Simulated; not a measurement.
## CdS (Greenockite, P6_3mc): phonons against volume

Wanted: mode Grüneisen parameters of CdS (Greenockite) and a free-energy fit over volumes.

Program: an electronic-structure code. Level of theory: DFT LDA, scalar-relativistic, plane waves, PAW. Results are calculated unless marked as measured.

The database entry behind the starting cell differs from later determinations by our own check (about 0.35 % long), so it need not match the best structure at ambient conditions.

## Step 1: Set-up

It takes space group P6_3mc (No. 186, hexagonal). The conventional cell has a = 4.150 Å, b = 4.150 Å, c = 6.737 Å, α = 90.00°, β = 90.00°, γ = 120.00°. Nearest to Cd lie 4 S at 2.53 to 2.54 Å. S has 4 Cd at 2.53 to 2.54 Å nearest. Farther neighbours and most contacts between anions are not listed.

## Step 2: Probe on a coarse mesh

A cheap single point shows whether the cell is a metal or an insulator and how far it is from rest; that sets the k-mesh and the occupations of what follows.

input.yaml

```yaml
crystal:
  lattice:
    - [4.15, 0.0, 0.0]
    - [-2.075, 3.5940054257, 0.0]
    - [0.0, 0.0, 6.737]
  atoms:
    - { symbol: Cd, position: [0.3333333333, 0.6666666667, 0.0] }
    - { symbol: Cd, position: [0.6666666667, 0.3333333333, 0.5] }
    - { symbol: S, position: [0.3333333333, 0.6666666667, 0.375] }
    - { symbol: S, position: [0.6666666667, 0.3333333333, 0.875] }
kpoints:
  mp_grid: { grid: [6, 6, 4] }
hamiltonian:
  xc: lda
scf:
  occupations: { method: gaussian, width: 0.1 }
output:
  forces: true
  stress: true
  eigenvalues: true
```

Launch:

```
$ dft run input.yaml --threads 4 --pin off --max-ram 8192MiB --backend cpu --events-out ev --progress --plain --runs-dir out
```

Numbers of over 12 decimals in the logs are rounded to 6 here.

The log of the run:

```text
Engine: dft, x86_64-unknown-linux-gnu
Pseudopotentials: kind: paw
Pseudopotential: Cd, paw, valence charge 20, recommended cutoff 420 eV (normal), Cd.paw
Pseudopotential: S, paw, valence charge 6, recommended cutoff 420 eV (normal), S.paw
Functional definition: SPW92
  exchange = slater_x
  correlation = pw_c
Crystal: 4 atoms, lattice volume = 100.483 Å³
Basis set: ecut = 420 eV, 1973 PW (Γ)
Bands: 32, of which v1, the nominal top of the filled ones, is band 26 counted from 1 (25 counted from 0)
Symmetry: 12 space group operations
Space group: P63mc (ITA 186), of the structure as read, at distance tolerance 4.6e-5 Å
k-points: 21 of 144 (time reversal used)
Non-local potential: Cd, projectors of the file, l = 0: 3, l = 1: 2, l = 2: 2, l = 3: 1
Non-local potential: S, projectors of the file, l = 0: 2, l = 1: 2, l = 2: 2
PAW form: soft (Blöchl's): semilocal exchange-correlation on the pseudo side does not see the compensation charge
PAW frozen core: Cd, regenerated for the run's functional, and the local potential with it (the file was generated under x = pbe(κ = 0.804, μ = 0.219515), c = pbe(β = 0.066725))
PAW frozen core: S, regenerated for the run's functional, and the local potential with it (the file was generated under x = pbe(κ = 0.804, μ = 0.219515), c = pbe(β = 0.066725))
PAW one-centre angular grid: Cd, 590 points (default); XC on 64 Gauss nodes
PAW one-centre angular grid: S, 110 points (default); XC on 64 Gauss nodes
Initial density: superposition of atomic densities (neutral atoms: chi_scale 0, normalization atom), corrected by the library's trained network
Initial wavefunctions: pseudopotential atomic-orbital guess
Functional: x = slater, c = lda
SCF iter   1: F=—  HF=-17977.260255 eV  |F-HF|=—  |Δ(HF+E_count)|=         —  Δρ=8.28e-3  dr2=6.83e-2  ethr=1.77e-3  ⟨swp⟩=5.6  Hψ=2589  notcnv=0
preconditioner: auto → Resta (q_TF=auto, 2.445 Å⁻¹)  ε∞=4.8  [insulator: Δε(μ)=0.812 eV  Ē_g=11.384 eV  σ=0.100 eV  W_gap=1.00  n_scr=22 (ndim 8)  ℏωp=22.2 eV  f_vac=0.131  D(μ)=0.00/eV (n_scr^D=0)  ε∞_Penn≈4.8]
SCF iter   2: F=—  HF=-17977.242014 eV  |F-HF|=—  |Δ(HF+E_count)|=   1.82e-2  Δρ=3.41e-3  dr2=1.26e-2  ethr=1.31e-4  ⟨swp⟩=2.0  Hψ=1210  notcnv=0
SCF iter   3: F=—  HF=-17977.238301 eV  |F-HF|=—  |Δ(HF+E_count)|=   3.71e-3  Δρ=9.50e-4  dr2=8.09e-4  ethr=2.43e-5  ⟨swp⟩=2.0  Hψ=753  notcnv=0
automatic band count: iteration 3 solves 31 bands in place of 32: the levels show a gap, and the empty bands left out lie too high to hold charge; the band table lists the bands solved (type scf.n_extra_bands for more)
SCF iter   4: F=—  HF=-17977.238155 eV  |F-HF|=—  |Δ(HF+E_count)|=   1.47e-4  Δρ=2.70e-4  dr2=9.62e-5  ethr=1.56e-6  ⟨swp⟩=2.4  Hψ=1029  notcnv=0
SCF iter   5: F=—  HF=-17977.238181 eV  |F-HF|=—  |Δ(HF+E_count)|=   2.65e-5  Δρ=7.62e-5  dr2=7.58e-6  ethr=1.85e-7  ⟨swp⟩=2.8  Hψ=1069  notcnv=0
SCF iter   6: F=—  HF=-17977.238186 eV  |F-HF|=—  |Δ(HF+E_count)|=   4.27e-6  Δρ=1.29e-5  dr2=2.81e-7  ethr=1.46e-8  ⟨swp⟩=2.0  Hψ=710  notcnv=0
SCF iter   7: F=-17977.238186 eV  HF=-17977.238186 eV  |F-HF|=4.34e-9  |Δ(HF+E_count)|=   1.93e-7  Δρ=3.23e-6  dr2=1.20e-8  ethr=1.92e-10  ⟨swp⟩=7.1  Hψ=2687  notcnv=0
SCF 1 converged in 7 iterations: F = -17977.238186 eV  dr2 = 1.20e-8
  greatest PAW one-centre occupation: 1.000 electrons in one spin orbital (limit 2), on the Cd atom at site 1 (counted from 0), in its partial waves of l = 0
SCF converged after 7 iterations
Free energy (F): -17977.238186 eV
Harris-Foulkes:  -17977.238186 eV  (|F-HF|=4.34e-9)
Internal energy: -17977.238186 eV  (E = F + TS)
E sigma→0 (E₀):  -17977.238186 eV
Fermi energy:    6.910056 eV
--- Per-component energies (eV) ---
  E_band       = -1034.797010
  E_kinetic    = 1222.978600
  E_local      = -8083.220213  (includes V_loc(G=0)·N_el)
  E_nonlocal   = 140.962786
  E_hartree    = 3697.755057
  E_xc         = -542.384415
  E_vxc        = -616.758931  (∫ρ·V_xc dr)
  E_paw        = -9032.777335  (= ΣΔE_a)
  E_vpaw       = -1094.267074  (= ΣTr[D̂ρ^β])
  E_aug_tail   = 0.000026  (compensation charges beyond the density's cutoff)
  E_ewald      = -5382.392226
  E_core_change = 1.839533  (= ΣΔE_core)
  E_smearing   = -0.000000  (= −TS)
  E_closure    = -0.000000  (closes the sum)
  Σ components = -17977.238186   (vs F -17977.238186, Δ=0.00e0)
--- Forces (eV/Å), atoms counted from 1 ---
  atom   1  Cd     0.00000000     0.00000000    -0.06058474
  atom   2  Cd     0.00000000    -0.00000000    -0.06058474
  atom   3  S      0.00000000     0.00000000     0.06059079
  atom   4  S      0.00000000    -0.00000000     0.06059079
  max |Σ_I F_I| component: 1.21e-5 eV/Å
--- Stress (GPa, compression-positive) ---
       -3.303936       0.000000      -0.000000
        0.000000      -3.303936      -0.000000
       -0.000000       0.000000      -2.742084
  P = ⅓ Tr σ = -3.1167 GPa (-31.167 kbar)
--- Band table (eV; the first three rows and the last of 21) ---
  k-point 0: bands = [... 22 lower, 5.6779, 6.4042, 6.4512, 6.4512, 7.3614, 8.9905, 12.7178, 12.7178, ... 1 higher]
  k-point 1: bands = [... 22 lower, 5.7843, 5.7843, 6.3304, 6.3304, 8.3072, 9.0644, 12.5455, 12.7921, ... 1 higher]
  k-point 2: bands = [... 22 lower, 6.0501, 6.0501, 6.0501, 6.0501, 9.0530, 9.0530, 12.4016, 12.4016, ... 1 higher]
  k-point 20: bands = [... 22 lower, 4.0051, 4.0051, 5.3247, 5.3247, 10.6231, 10.6231, 12.3138, 12.3138, ... 1 higher]
```

The job ended after 2.3 s (4 threads of Intel Xeon Platinum 8375C at 2.90GHz (Ice Lake), shared host; peak memory 0.42 GiB).

The column dr2 measures how far the density is from self-consistency, as an energy; F and HF (Harris–Foulkes) agree once it is small.

Numbers from this step:

| Property | Result |
| --- | --- |
| pressure | -3.117 GPa |
| gap on the k-mesh | 0.9102 eV |
| volume per atom | 25.12 Å³ |

Force by atom:

```
atom  x (eV/Å)  y (eV/Å)  z (eV/Å)    size
 Cd1    0.0000    0.0000   -0.0606  0.0606
 Cd2    0.0000    0.0000   -0.0606  0.0606
  S3    0.0000    0.0000    0.0606  0.0606
  S4    0.0000    0.0000    0.0606  0.0606
```

The start is under -3.1 GPa at this level and looks like an insulator or semiconductor on this mesh.

## Step 3: Relaxation

Phonons are second derivatives about a minimum, so cell and atoms are relaxed first, inside the symmetry of the start.

input.yaml, the sections that differ from step 2:

```yaml
kpoints:
  mp_grid: { grid: [9, 9, 4] }
scf:
  occupations: { method: gaussian, width: 0.02 }
relax:
  adjacent_minimum: "off"
  f_tol: 0.005
  max_steps: 80
  cell: { stress_tol: 0.05 }
# crystal, hamiltonian, output: as in step 2
```

The log of the run:

```text
[...]
Crystal: 4 atoms, lattice volume = 100.483 Å³
Basis set: ecut = 420 eV, 1973 PW (Γ)
Bands: 32, of which v1, the nominal top of the filled ones, is band 26 counted from 1 (25 counted from 0)
Symmetry: 12 space group operations
[...]
k-points: 36 of 324 (time reversal used)
[...]
SCF iter   1: F=—  HF=-17977.263493 eV  |F-HF|=—  |Δ(HF+E_count)|=         —  Δρ=8.33e-3  dr2=6.96e-2  ethr=1.77e-3  ⟨swp⟩=6.2  Hψ=4743  notcnv=0
[...]
SCF iter   7: F=-17977.241041 eV  HF=-17977.241041 eV  |F-HF|=4.49e-9  |Δ(HF+E_count)|=   1.96e-7  Δρ=3.23e-6  dr2=1.20e-8  ethr=1.92e-10  ⟨swp⟩=8.0  Hψ=4825  notcnv=0
SCF 1 converged in 7 iterations: F = -17977.241041 eV  dr2 = 1.20e-8
[...]
relax step   1: F+E_penalty+E_count = -17977.24104117 eV  Δ(F+E_penalty+E_count) = +0.000e0 eV  max|allowed force component| = 6.169e-2 eV/Å  Δτ_max = 0.0000 Å  P = -3.120 GPa  Ω = 100.483 Å³  (7 SCF iters, dr2 threshold 1.00e-7 eV, accepted)
Crystal: 4 atoms, lattice volume = 95.061 Å³
Basis set: ecut = 420 eV, 1811 PW (Γ)
[...]
iter 1 solved again at ethr=8.39e-6 eV; its pass at ethr=3.10e-3 eV (dr2=4.36e-3 eV) is discarded
[...]
SCF iter   6: F=-17977.294320 eV  HF=-17977.294320 eV  |F-HF|=2.92e-8  |Δ(HF+E_count)|=   2.09e-7  Δρ=5.32e-6  dr2=3.23e-8  ethr=7.69e-10  ⟨swp⟩=5.0  Hψ=4233  notcnv=0
SCF 2 converged in 6 iterations: F = -17977.294320 eV  dr2 = 3.23e-8
relax step   2: F+E_penalty+E_count = -17977.29431988 eV  Δ(F+E_penalty+E_count) = -5.328e-2 eV  max|allowed force component| = 1.553e-2 eV/Å  Δτ_max = 0.0027 Å  P = +0.240 GPa  Ω = 95.061 Å³  energy of the carried Pulay correction = +5.585e-4 eV  (6 SCF iters, dr2 threshold 4.00e-7 eV, accepted)
Crystal: 4 atoms, lattice volume = 95.420 Å³
[...]
SCF iter   4: F=-17977.294575 eV  HF=-17977.294575 eV  |F-HF|=2.58e-8  |Δ(HF+E_count)|=   7.37e-8  Δρ=8.02e-6  dr2=9.37e-8  ethr=5.90e-10  ⟨swp⟩=4.5  Hψ=3953  notcnv=0
SCF 3 converged in 4 iterations: F = -17977.294575 eV  dr2 = 9.37e-8
[...]
relax step   3: F+E_penalty+E_count = -17977.29457468 eV  Δ(F+E_penalty+E_count) = -2.548e-4 eV  max|allowed force component| = 5.810e-3 eV/Å  Δτ_max = 0.0003 Å  P = -0.018 GPa  Ω = 95.420 Å³  energy of the carried Pulay correction = +5.205e-4 eV  (4 SCF iters, dr2 threshold 3.07e-7 eV, accepted)
[...]
relax step   4: F+E_penalty+E_count = -17977.29458527 eV  Δ(F+E_penalty+E_count) = -1.059e-5 eV  max|allowed force component| = 1.359e-4 eV/Å  Δτ_max = 0.0006 Å  P = +0.000 GPa  Ω = 95.395 Å³  energy of the carried Pulay correction = +5.232e-4 eV  (5 SCF iters, dr2 threshold 2.11e-9 eV, accepted)
[...]
SCF iter   5: F=-17977.294025 eV  HF=-17977.294025 eV  |F-HF|=0.00e0  |Δ(HF+E_count)|=  1.27e-10  Δρ=8.82e-8  dr2=8.90e-12  ethr=1.00e-12  ⟨swp⟩=4.0  Hψ=3437  notcnv=0
SCF 5 converged in 5 iterations: F = -17977.294025 eV  dr2 = 8.90e-12
relax step   5: F+E_penalty+E_count = -17977.29402483 eV  Δ(F+E_penalty+E_count) = +5.604e-4 eV  max|allowed force component| = 1.345e-4 eV/Å  Δτ_max = 0.0000 Å  P = +0.002 GPa  Ω = 95.395 Å³  stress off target by 2.40e-3 GPa  SCF on the basis re-selected at this cell (its energy is not comparable with the rows above)  (5 SCF iters)
basis re-selected at this cell: Δ(F+E_penalty+E_count) = +5.604e-4 eV, ΔP = +0.002 GPa vs the last step (what re-selecting the basis moved, of the pressure what is left beyond the Pulay correction that the steps carried, after the strain that the cell walked since its last selection, with what the two solves' SCF thresholds leave and, on support functions, any second-order correction that the steps lacked; it is no measure of the basis error at this ecutwfc). The dense FFT grid was sized anew with the basis: this SCF ran on 30×30×45 points, the steps before it on 30×30×48, so part of this shift can come from that change (see relax.cell in the input reference). [rest of the remark cut]
SCF converged after 5 iterations
Free energy (F): -17977.294025 eV
[...]
Internal energy: -17977.294025 eV  (E = F + TS)
E sigma→0 (E₀):  -17977.294025 eV
Fermi energy:    7.714860 eV
[...]
--- Forces (eV/Å), atoms counted from 1 ---
  atom   1  Cd     0.00000000    -0.00000000    -0.00013438
  atom   2  Cd    -0.00000000     0.00000000    -0.00013438
  atom   3  S      0.00000000    -0.00000000     0.00013456
  atom   4  S     -0.00000000     0.00000000     0.00013456
  max |Σ_I F_I| component: 3.57e-7 eV/Å
--- Stress (GPa, compression-positive) ---
        0.002402       0.000000      -0.000000
        0.000000       0.002402       0.000000
       -0.000000       0.000000       0.001396
  P = ⅓ Tr σ = 0.0021 GPa (0.021 kbar)
--- Band table (eV; the first three rows and the last of 36) ---
  k-point 0: bands = [... 22 lower, 6.3679, 7.1398, 7.2015, 7.2015, 8.2280, 9.8105, 13.4705, 13.4705, ... 2 higher]
  k-point 1: bands = [... 22 lower, 6.4821, 6.4821, 7.0707, 7.0707, 9.1740, 9.8893, 13.2588, 13.5444, ... 2 higher]
  k-point 2: bands = [... 22 lower, 6.7681, 6.7681, 6.7681, 6.7681, 9.9069, 9.9069, 13.1845, 13.1845, ... 2 higher]
  k-point 35: bands = [... 22 lower, 4.5148, 4.5148, 5.9556, 5.9556, 11.4549, 11.4549, 13.0617, 13.0617, ... 2 higher]
--- Relaxed structure (4 steps of the walk, 4 accepted, 1 SCFs on fresh bases) ---
  F+E_penalty+E_count = -17977.29402483 eV   max|allowed force component| = 1.345e-4 eV/Å   (the final SCF, on the basis selected at the relaxed cell)
  cell:  # Å, volume = 95.3953 Å³
    - [4.073534, 0.0, -2.022199537926303e-17]
    - [-2.036767, 3.527784, 1.0110997689631518e-17]
    - [-3.282785129402356e-17, 0, 6.638253]
  atoms:
    - { symbol: Cd, position: [0.333333, 0.666667, -0.000535704] }
    - { symbol: Cd, position: [0.666667, 0.333333, 0.499464] }
    - { symbol: S, position: [0.333333, 0.666667, 0.375536] }
    - { symbol: S, position: [0.666667, 0.333333, 0.875536] }
```

Elapsed: 8 s, on 4 threads; peak memory 0.48 GiB.

Relaxation path:

```
step  energy less that of the first step (eV)  largest force component (eV/Å)  pressure (GPa)  volume (Å³)
   1                                   0.0000                          0.0617           -3.12       100.48
   2                                  -0.0533                          0.0155            0.24        95.06
   3                                  -0.0535                          0.0058           -0.02        95.42
   4                                  -0.0535                          0.0001            0.00        95.40
  5*                                  -0.0530                          0.0001            0.00        95.40
```

Relaxation steps marked * repeat the geometry before them on a plane-wave basis chosen anew for their cell, so energy and pressure can jump there.

Forces are held to the 12 operations that the run works with; a distortion that breaks them can't arise in this run.

```
conventional cell, symmetrised  before  after  change
                         a (Å)   4.150  4.074  -1.8 %
                         b (Å)   4.150  4.074  -1.8 %
                         c (Å)   6.737  6.638  -1.5 %
              volume (Å³/atom)   25.12  23.85  -5.1 %
```

The relaxed structure:

```xyz
4
Lattice="4.0735 0.0000 0.0000 -2.0368 3.5278 0.0000 0.0000 0.0000 6.6383" Properties=species:S:1:pos:R:3 pbc="T T T"
Cd    0.0000    2.3519   -0.0036
Cd    2.0368    1.1759    3.3156
S     0.0000    2.3519    2.4929
S     2.0368    1.1759    5.8120
```

This step gave:

| Property | Result |
| --- | --- |
| pressure | 0.002067 GPa |
| gap on the k-mesh | 1.027 eV |
| volume per atom | 23.85 Å³ |

The relaxation ends with a largest force component of 1.3e-4 eV/Å and a pressure of 0.00 GPa.

## Step 4: Relaxing to small residual forces and stress

The thresholds are tightened for a last relaxation ahead of the phonons, and where mesh or smearing change with them the cell follows.

input.yaml

```yaml
crystal:
  lattice:
    - [4.0735340838, 0.0, 0.0]
    - [-2.0367670419, 3.5277839997, 0.0]
    - [0.0, 0.0, 6.6382534521]
  atoms:
    - { symbol: Cd, position: [0.3333333333, 0.6666666667, -0.0005357035] }
    - { symbol: Cd, position: [0.6666666667, 0.3333333333, 0.4994642965] }
    - { symbol: S, position: [0.3333333333, 0.6666666667, 0.3755357035] }
    - { symbol: S, position: [0.6666666667, 0.3333333333, 0.8755357035] }
kpoints:
  mp_grid: { grid: [9, 9, 4] }
hamiltonian:
  xc: lda
scf:
  occupations: { method: fixed }
output:
  forces: true
  stress: true
  eigenvalues: true
relax:
  adjacent_minimum: "off"
  f_tol: 0.001
  max_steps: 60
  cell: { stress_tol: 0.01 }
```

The log of the run:

```text
[...]
Crystal: 4 atoms, lattice volume = 95.395 Å³
Basis set: ecut = 420 eV, 1811 PW (Γ)
Bands: 32, of which v1, the nominal top of the filled ones, is band 26 counted from 1 (25 counted from 0)
Symmetry: 12 space group operations
[...]
k-points: 36 of 324 (time reversal used)
[...]
--- Relaxed structure (1 steps of the walk, 1 accepted, 1 SCFs on fresh bases) ---
[...]
cell:  # Å, volume = 95.3953 Å³
    - [4.073534, 0.0, 0.0]
    - [-2.036767, 3.527784, 0.0]
    - [0.0, 0.0, 6.6382534521]
  atoms:
    - { symbol: Cd, position: [0.333333, 0.666667, -0.0005357035] }
    - { symbol: Cd, position: [0.666667, 0.333333, 0.4994642965] }
    - { symbol: S, position: [0.333333, 0.666667, 0.3755357035] }
    - { symbol: S, position: [0.666667, 0.333333, 0.8755357035] }
[key lines of the parts left out:]
SCF converged after 6 iterations
Free energy (F): -17977.294025 eV
Fermi energy:    7.201455 eV
P = ⅓ Tr σ = 0.0021 GPa (0.021 kbar)
```

Wall time 3.9 s (4 threads); peak memory 0.47 GiB.

Little changed from the start: no atom moved by 0.005 Å and no cell edge by 0.1 %.

Numbers from this step:

| Quantity | Value |
| --- | --- |
| pressure | 0.002065 GPa |

The residual pressure is 0.0021 GPa, small enough for phonons.

(Part 1 of 5 ends here.)

[Logs are printed without paths, hosts, clocks, repeated set-up lines and the standing remarks that a program may print on its own settings, such as how far it seeks lower states.]

[Hosts, paths, dates, database ids (printed as entryN), source tags and the programs' standing remarks are cut or masked in the printed files.]

[A step with changed settings may run another functional than the one named; its input shows which.]

[Of the runs on displaced cells, only some may be shown.]
